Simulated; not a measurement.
## F_N in AlN (F-43m), charge +2

One charge state (+2) of a substitutional impurity in AlN (F-43m), run in a cell of 54 host atoms with 1 N taken out and 1 F put in.

Calculated with an electronic-structure code; plane-wave PAW DFT, r2SCAN, HSE06 and PBE0; relaxation and single points of a defect supercell at fixed charge in a uniform background.

## (1) The starting structure

The cell holds 54 atoms: 27 Al, 26 N and 1 F. Cell: a = 9.269 Å, b = 9.269 Å, c = 9.269 Å, α = 60.0°, β = 60.0°, γ = 60.0°. It derives from AlN (space group F-43m). Nearest the centre at fractional (0.417, 0.417, 0.417): F28 at 0.00 Å, Al29 at 1.89 Å, Al45 at 1.89 Å, Al33 at 1.89 Å, Al27 at 1.89 Å, N30 at 3.09 Å, N24 at 3.09 Å, N12 at 3.09 Å. The cell carries charge +2.

Structure file:

```xyz
54
Lattice="0.0000 6.5542 6.5542 6.5542 0.0000 6.5542 6.5542 6.5542 0.0000" Properties=species:S:1:pos:R:3 pbc="T T T"
Al    0.0000    0.0000    0.0000
N     1.0924    1.0924    1.0924
Al    2.1847    2.1847    0.0000
N     3.2771    3.2771    1.0924
Al    4.3695    4.3695    0.0000
N     5.4618    5.4618    1.0924
Al    2.1847    0.0000    2.1847
N     3.2771    1.0924    3.2771
Al    4.3695    2.1847    2.1847
N     5.4618    3.2771    3.2771
Al    6.5542    4.3695    2.1847
N     7.6466    5.4618    3.2771
Al    4.3695    0.0000    4.3695
N     5.4618    1.0924    5.4618
Al    6.5542    2.1847    4.3695
N     7.6466    3.2771    5.4618
Al    8.7389    4.3695    4.3695
N     9.8313    5.4618    5.4618
Al    0.0000    2.1847    2.1847
N     1.0924    3.2771    3.2771
Al    2.1847    4.3695    2.1847
N     3.2771    5.4618    3.2771
Al    4.3695    6.5542    2.1847
N     5.4618    7.6466    3.2771
Al    2.1847    2.1847    4.3695
N     3.2771    3.2771    5.4618
Al    4.3695    4.3695    4.3695
F     5.4618    5.4618    5.4618
Al    6.5542    6.5542    4.3695
N     7.6466    7.6466    5.4618
Al    4.3695    2.1847    6.5542
N     5.4618    3.2771    7.6466
Al    6.5542    4.3695    6.5542
N     7.6466    5.4618    7.6466
Al    8.7389    6.5542    6.5542
N     9.8313    7.6466    7.6466
Al    0.0000    4.3695    4.3695
N     1.0924    5.4618    5.4618
Al    2.1847    6.5542    4.3695
N     3.2771    7.6466    5.4618
Al    4.3695    8.7389    4.3695
N     5.4618    9.8313    5.4618
Al    2.1847    4.3695    6.5542
N     3.2771    5.4618    7.6466
Al    4.3695    6.5542    6.5542
N     5.4618    7.6466    7.6466
Al    6.5542    8.7389    6.5542
N     7.6466    9.8313    7.6466
Al    4.3695    4.3695    8.7389
N     5.4618    5.4618    9.8313
Al    6.5542    6.5542    8.7389
N     7.6466    7.6466    9.8313
Al    8.7389    8.7389    8.7389
N     9.8313    9.8313    9.8313
```

Known beforehand: the electronic dielectric constant, 4.64, and the static one, 8.51, computed on the host (DFPT, PBEsol, on the r2SCAN cell), and a cell off the functional's own equilibrium shifts the ionic part.

The cell's shortest repeat is 9.3 Å.

## (2) Relaxation, r2SCAN

Random displacements of about 0.05 Å break the site symmetry at the start, so that the relaxation can reach a distorted minimum if there is one. Forces are taken at one point at (¼, ¼, ¼). The cell holds 2 electrons fewer than the neutral one, with a uniform background that keeps it neutral on the whole.

qp2.relax/input.yaml

```yaml
crystal:
  lattice:
    - [0.0, 2.18472995, 2.18472995]
    - [2.18472995, 0.0, 2.18472995]
    - [2.18472995, 2.18472995, 0.0]
  atoms:
    - { symbol: Al, position: [0.0, 0.0, 0.0] }
    - { symbol: "N", position: [0.25, 0.25, 0.25] }
  supercell: [3, 3, 3]
  defects: [{ substitution: { at: 27, symbol: F } }]
total_charge: 2
basis:
  ecutwfc: 500
  xc_grid: 2
hamiltonian:
  xc: r2scan
  pseudopotentials: { kind: paw, paw: { folder: soft_1 } }
kpoints:
  mp_grid: { grid: [1, 1, 1], shift: [0.25, 0.25, 0.25] }
scf:
  occupations: { method: fixed }
  max_iter: 80
output:
  forces: true
  charged_corrections:
    epsilon: 4.64
    static_epsilon: 8.51
    defect_position: [0.416667, 0.416667, 0.416667]
relax:
  f_tol: 0.02
  max_steps: 60
  random_displacement: { amplitude: 0.05, seed: 3291 }
checkpoint:
  write: "../qp2.relax.run"
  compress: false
  write_wavefunctions: true
  write_every: 100000
```

The run is started by

```
$ dft run input.yaml --threads 8 --pin off --max-ram 18841MiB --backend cpu --events-out ev --progress --plain --runs-dir out
```

Numbers of over 12 decimals in the logs are rounded to 6 here.

Output:

```text
[... repeated set-up lines and file paths are left out, and long positions are rounded to six places ...]
Engine: dft, aarch64-unknown-linux-gnu
Pseudopotentials: kind: paw
Pseudopotential: Al, paw, valence charge 3, recommended cutoff 500 eV (meta_gga), soft_1/Al.paw
Pseudopotential: N, paw, valence charge 5, recommended cutoff 500 eV (meta_gga), soft_1/N.paw
Pseudopotential: F, paw, valence charge 7, recommended cutoff 500 eV (meta_gga), soft_1/F.paw
Functional definition: r2SCAN
  parameter k0 = 0.174
  parameter k1 = 0.065
  parameter a1 = 4.9479
  exchange = r2scan_x(k0 = k0, k1 = k1, a1 = a1)
  correlation = r2scan_c
Crystal: 54 atoms, lattice volume = 563.102 Å³
Basis set: ecut = 500 eV, 14331 PW (Γ), exchange–correlation on 144×144×144 points (8 copies of the dense FFT grid, shifted against one another)
Bands: 162, of which v1, the nominal top of the filled ones, is band 108 counted from 1 (107 counted from 0)
Symmetry: 1 space group operations
k-points: 1
Non-local potential: Al, projectors of the file, l = 0: 2, l = 1: 2, l = 2: 1
Non-local potential: N, projectors of the file, l = 0: 2, l = 1: 2, l = 2: 1
Non-local potential: F, projectors of the file, l = 0: 2, l = 1: 2, l = 2: 1
PAW form: soft (Blöchl's): semilocal exchange-correlation on the pseudo side does not see the compensation charge
PAW frozen core: Al, regenerated for the run's functional (the file was generated under x = pbe(κ = 0.804, μ = 0.219515), c = pbe(β = 0.066725))
PAW frozen core: N, regenerated for the run's functional (the file was generated under x = pbe(κ = 0.804, μ = 0.219515), c = pbe(β = 0.066725))
PAW frozen core: F, regenerated for the run's functional (the file was generated under x = pbe(κ = 0.804, μ = 0.219515), c = pbe(β = 0.066725))
PAW one-centre angular grid: Al, 302 points (default); XC on 160 Gauss nodes
PAW one-centre angular grid: N, 302 points (default); XC on 160 Gauss nodes
PAW one-centre angular grid: F, 302 points (default); XC on 160 Gauss nodes
Initial density: superposition of atomic densities (chi_scale 0.1, normalization cell, long waves kept (reshape's long-wave potential 0.45 eV rms))
Initial wavefunctions: pseudopotential atomic-orbital guess
Functional: x = r2scan, c = r2scan; τ floored in thin density (d = 2e-4 eV/Å³)
SCF iter   1: F=—  HF=-25555.229221 eV  |F-HF|=—  |Δ(HF+E_count)|=         —  Δρ=1.63e-1  dr2=2.05e2  dr2_τ=1.71e1  ethr=3.10e-3  ⟨swp⟩=5.0  Hψ=528  notcnv=0  defer=50
preconditioner: auto → Resta (q_TF=auto, 2.326 Å⁻¹)  ε∞=3.2  [insulator: Δε(μ)=3.757 eV  Ē_g=15.476 eV  n_scr=112 (ndim 8)  ℏωp=23.0 eV  f_vac=0.000  ε∞_Penn≈3.2]
SCF iter   2: F=—  HF=-25502.414084 eV  |F-HF|=—  |Δ(HF+E_count)|=    5.28e1  Δρ=5.94e-2  dr2=1.67e1  dr2_τ=4.24e0  ethr=3.10e-3  ⟨swp⟩=4.0  Hψ=452  notcnv=0  defer=50
SCF iter   3: F=—  HF=-25502.520556 eV  |F-HF|=—  |Δ(HF+E_count)|=   1.06e-1  Δρ=2.81e-2  dr2=4.10e0  dr2_τ=1.82e-1  ethr=3.10e-3  ⟨swp⟩=4.0  Hψ=289  notcnv=0  defer=50
SCF iter   4: F=—  HF=-25502.415297 eV  |F-HF|=—  |Δ(HF+E_count)|=   1.05e-1  Δρ=9.97e-3  dr2=3.65e-1  dr2_τ=4.27e-2  ethr=1.90e-3  ⟨swp⟩=4.0  Hψ=262  notcnv=0  defer=50
SCF iter   5: F=—  HF=-25502.373892 eV  |F-HF|=—  |Δ(HF+E_count)|=   4.14e-2  Δρ=2.00e-3  dr2=1.85e-2  dr2_τ=1.69e-3  ethr=1.69e-4  ⟨swp⟩=3.0  Hψ=223  notcnv=0  defer=52
SCF iter   6: F=—  HF=-25502.379001 eV  |F-HF|=—  |Δ(HF+E_count)|=   5.11e-3  Δρ=4.37e-4  dr2=1.07e-3  dr2_τ=1.07e-4  ethr=8.56e-6  ⟨swp⟩=4.0  Hψ=225  notcnv=0  defer=52
SCF iter   7: F=—  HF=-25502.378899 eV  |F-HF|=—  |Δ(HF+E_count)|=   1.02e-4  Δρ=2.18e-4  dr2=2.52e-4  dr2_τ=4.03e-5  ethr=4.94e-7  ⟨swp⟩=2.0  Hψ=272  notcnv=0  defer=52
SCF iter   8: F=-25502.378852 eV  HF=-25502.378856 eV  |F-HF|=3.16e-6  |Δ(HF+E_count)|=   4.32e-5  Δρ=3.88e-5  dr2=9.30e-6  dr2_τ=5.09e-7  ethr=4.63e-9  ⟨swp⟩=3.0  Hψ=583  notcnv=0
SCF 1 converged in 8 iterations: F = -25502.378852 eV  dr2 = 9.30e-6
  greatest PAW one-centre occupation: 0.934 electrons in one spin orbital (limit 2), on the F atom at site 27 (counted from 0), in its partial waves of l = 0
relax step   1: F+E_penalty+E_count = -25502.37885239 eV  Δ(F+E_penalty+E_count) = +0.000e0 eV  max|allowed force component| = 3.789e0 eV/Å  Δτ_max = 0.0000 Å  (8 SCF iters, dr2 threshold 1.00e-5 eV, accepted)
[... the SCF cycles and remarks between the steps are left out from here to the last step ...]
relax step   2: F+E_penalty+E_count = -25505.25536122 eV  Δ(F+E_penalty+E_count) = -2.877e0 eV  max|allowed force component| = 1.894e0 eV/Å  Δτ_max = 0.1337 Å  (6 SCF iters, dr2 threshold 1.00e-4 eV, accepted)
relax step   3: F+E_penalty+E_count = -25506.24427053 eV  Δ(F+E_penalty+E_count) = -9.889e-1 eV  max|allowed force component| = 1.464e-1 eV/Å  Δτ_max = 0.1391 Å  (6 SCF iters, dr2 threshold 1.00e-4 eV, accepted)
relax step   4: F+E_penalty+E_count = -25506.24874072 eV  Δ(F+E_penalty+E_count) = -4.470e-3 eV  max|allowed force component| = 2.188e-2 eV/Å  Δτ_max = 0.0080 Å  (5 SCF iters, dr2 threshold 1.34e-6 eV, accepted)
SCF iter   1: F=—  HF=-25506.249163 eV  |F-HF|=—  |Δ(HF+E_count)|=         —  Δρ=1.02e-4  dr2=6.86e-5  dr2_τ=1.67e-4  ethr=3.77e-7  ⟨swp⟩=4.0  Hψ=320  notcnv=0  defer=52
SCF iter   2: F=—  HF=-25506.248915 eV  |F-HF|=—  |Δ(HF+E_count)|=   2.48e-4  Δρ=5.25e-5  dr2=1.82e-5  dr2_τ=4.64e-7  ethr=3.18e-8  ⟨swp⟩=2.0  Hψ=278  notcnv=0  defer=50
SCF iter   3: F=—  HF=-25506.248911 eV  |F-HF|=—  |Δ(HF+E_count)|=   3.96e-6  Δρ=1.76e-5  dr2=1.45e-6  dr2_τ=2.93e-7  ethr=8.43e-9  ⟨swp⟩=2.0  Hψ=190  notcnv=0  defer=50
SCF iter   4: F=—  HF=-25506.248911 eV  |F-HF|=—  |Δ(HF+E_count)|=   1.15e-7  Δρ=4.74e-6  dr2=1.28e-7  dr2_τ=6.74e-9  ethr=6.69e-10  ⟨swp⟩=2.0  Hψ=212  notcnv=0  defer=50
SCF iter   5: F=-25506.248911 eV  HF=-25506.248911 eV  |F-HF|=3.74e-9  |Δ(HF+E_count)|=   2.88e-8  Δρ=1.37e-6  dr2=9.80e-9  dr2_τ=1.09e-9  ethr=4.63e-11  ⟨swp⟩=3.0  Hψ=382  notcnv=0
SCF 5 converged in 5 iterations: F = -25506.248911 eV  dr2 = 9.80e-9
relax step   5: F+E_penalty+E_count = -25506.24891129 eV  Δ(F+E_penalty+E_count) = -1.706e-4 eV  max|allowed force component| = 1.250e-2 eV/Å  Δτ_max = 0.0013 Å  (5 SCF iters, accepted)
NSCF: frozen V_eff on 1 k-points
the band table was solved once a step of the walk had ended and its energy, with any forces and stress, was formed, with the checks that follow a solve (964 applications of the Hamiltonian). They found nothing against the state; [...]
iter 1 solved again at ethr=4.52e-12 eV; its pass at ethr=3.10e-3 eV (dr2=9.76e-9 eV) is discarded
SCF iter   1: F=—  HF=-25506.248911 eV  |F-HF|=—  |Δ(HF+E_count)|=         —  Δρ=1.37e-6  dr2=9.78e-9  dr2_τ=1.09e-9  ethr=4.52e-12  ⟨swp⟩=1.0  Hψ=453  notcnv=0
SCF iter   2: F=-25506.248911 eV  HF=-25506.248911 eV  |F-HF|=3.06e-10  |Δ(HF+E_count)|=  6.51e-10  Δρ=5.38e-7  dr2=1.96e-9  dr2_τ=1.57e-10  ethr=4.52e-12  ⟨swp⟩=3.0  Hψ=277  notcnv=0
SCF 6 converged in 2 iterations: F = -25506.248911 eV  dr2 = 1.96e-9
NSCF: frozen V_eff on 1 k-points
the band table was solved once a step of the walk had ended and its energy, with any forces and stress, was formed, with the checks that follow a solve (637 applications of the Hamiltonian). They found nothing against the state; [...]
SCF converged after 2 iterations
Free energy (F): -25506.248911 eV
Harris-Foulkes:  -25506.248911 eV  (|F-HF|=3.06e-10)
Internal energy: -25506.248911 eV  (E = F + TS)
E sigma→0 (E₀):  -25506.248911 eV
Fermi energy:    6.746343 eV
--- Per-component energies (eV) ---
  E_band       = 262.747331
  E_kinetic    = 4308.464507
  E_local      = -6128.565472  (includes V_loc(G=0)·N_el)
  E_nonlocal   = 1224.468329
  E_hartree    = 2294.438326
  E_xc         = -2597.836372
  E_vxc        = -3183.781062  (∫ρ·V_xc dr)
  E_paw        = -16410.969426  (= ΣΔE_a)
  E_vpaw       = -718.396885  (= ΣTr[D̂ρ^β])
  E_aug_tail   = 0.000015  (compensation charges beyond the density's cutoff)
  E_vtau       = 171.681203  (kinetic-family band-sum trace: ∫τ·v_τ [+ j·A + Jᵃ·Aᵃ] dr)
  E_ewald      = -8193.825823
  E_core_change = -2.422995  (= ΣΔE_core)
  E_smearing   = -0.000000  (= −TS)
  E_closure    = -0.000000  (closes the sum)
  E_deformation_potential = 34.326783  (in the stress; not in F)
  Σ components = -25506.248911   (vs F -25506.248911, Δ=0.00e0)
--- Forces (eV/Å), atoms counted from 1 ---
  atom   1  Al    -0.00027543     0.00045303    -0.00160071
  atom   2  N     -0.00042101    -0.00281327     0.00124237
  [... 9 atoms left out ...]
  atom  12  N      0.00017553    -0.00257015     0.00376485
  [... 3 atoms left out ...]
  atom  16  N      0.00203530    -0.00169633    -0.00074938
  [... 10 atoms left out ...]
  atom  27  Al     0.00130470     0.00512227     0.00137866
  atom  28  F     -0.00032925    -0.01252453     0.00945187
  atom  29  Al     0.00321998     0.00402806    -0.00555417
  atom  30  N     -0.00184565     0.00028886     0.00350268
  [... 2 atoms left out ...]
  atom  33  Al    -0.00958427     0.00627433    -0.01068641
  atom  34  N      0.00390106     0.00370117     0.00255622
  [... 10 atoms left out ...]
  atom  45  Al    -0.00149294    -0.00554819     0.00228890
  atom  46  N      0.00162367     0.00199648     0.00235191
  [... 8 atoms left out ...]
  max |Σ_I F_I| component: 1.27e-2 eV/Å
--- Charged-cell corrections in eV (Makov–Payne, q = +2.000 e, ε = 8.510) ---
  F (periodic)     = -25506.248911  (uncorrected; the corrections below are reported, never added to it)
  E_corr1          = +1.183667  (monopole, q²α_M/2εL)
  F Makov-Payne    = -25505.065244  (F + E_corr1; no measured alignment; for a localised charge, not one spread in a band: unchecked)
  no potential alignment in this run, which stands beside a crystal: run the host's input off dft write-host-input, and read the two finished runs by dft place-levels (neither reads a slab, a wire or a sheet, whose cell leaves a vacuum)
--- Band table (eV) ---
  k-point 0: bands = ["-20.3245", "-8.8300", "-8.1403", "-7.8215", [... 154 left out ...] "17.8524", "17.8699", "18.4445", "18.6151"]
--- Relaxed structure (5 steps of the walk, 5 accepted, 0 SCFs on fresh bases) ---
  F+E_penalty+E_count = -25506.24891129 eV   max|allowed force component| = 1.250e-2 eV/Å
  atoms:
    - { symbol: Al, position: [-0.001190, -0.001012, -0.000259] }
    - { symbol: N, position: [0.082748, 0.082925, 0.083685] }
    [... 9 atoms left out ...]
    - { symbol: N, position: [0.083014, 0.416835, 0.748830] }
    [... 3 atoms left out ...]
    - { symbol: N, position: [0.082978, 0.748076, 0.417620] }
    [... 10 atoms left out ...]
    - { symbol: Al, position: [0.322420, 0.322608, 0.323407] }
    - { symbol: F, position: [0.416032, 0.415453, 0.417598] }
    - { symbol: Al, position: [0.322823, 0.322995, 0.696134] }
    - { symbol: N, position: [0.416665, 0.416868, 0.748857] }
    [... 2 atoms left out ...]
    - { symbol: Al, position: [0.322554, 0.696218, 0.323488] }
    - { symbol: N, position: [0.416687, 0.748157, 0.417608] }
    [... 10 atoms left out ...]
    - { symbol: Al, position: [0.695511, 0.322809, 0.323737] }
    - { symbol: N, position: [0.747917, 0.416837, 0.417644] }
    [... 8 atoms left out ...]
```

Run time: 23 s. Hardware: 8 threads of Arm Neoverse V2, shared host; peak memory 1.2 GiB.

Step by step:

| step | energy less that of the first step (eV) | largest force component (eV/Å) |
| --- | --- | --- |
| 1 | 0.0000 | 3.7895 |
| 2 | -2.8765 | 1.8943 |
| 3 | -3.8654 | 0.1464 |
| 4 | -3.8699 | 0.0219 |
| 5 | -3.8701 | 0.0125 |

The atoms that moved most (Å, from the sites as typed, ahead of the random displacement, the mean shift of all atoms taken out):

```csv
atom,dx,dy,dz,length
Al27,-0.133,-0.134,-0.134,0.231
Al33,0.131,-0.132,0.131,0.228
Al45,-0.130,0.129,0.128,0.224
Al29,0.127,0.127,-0.129,0.221
Al39,-0.021,-0.003,0.000,0.021
Al11,-0.002,0.000,-0.021,0.021
Al31,0.000,-0.021,-0.003,0.021
Al15,-0.003,-0.021,0.000,0.021
```

The largest force component ends at 0.0125 eV/Å, within the tolerance of 0.02 eV/Å. The energy fell by 3.87 eV, counted from the randomly displaced start.

Neighbours of F28 at the end:

```csv
atom,distance (Å)
Al29,2.108
Al45,2.115
Al27,2.124
Al33,2.125
N24,3.075
N22,3.077
N40,3.078
N12,3.078
N30,3.080
N10,3.081
N46,3.083
N26,3.083
N44,3.084
N16,3.085
N34,3.087
N32,3.088
```

(Part 1 of 2 ends here.)

[Logs are printed without paths, hosts, clocks, repeated set-up lines and the standing remarks that a program may print on its own settings, such as how far it seeks lower states.]

[Hosts, paths, dates, database ids (printed as entryN), source tags and the programs' standing remarks are cut or masked in the printed files.]

[A defect's name tells the site on which it was built; relaxed atoms can leave that site.]

[For some hosts the program warned that the k-mesh of the response run may be too coarse for force constants and the static dielectric constant; such warnings are not shown here.]
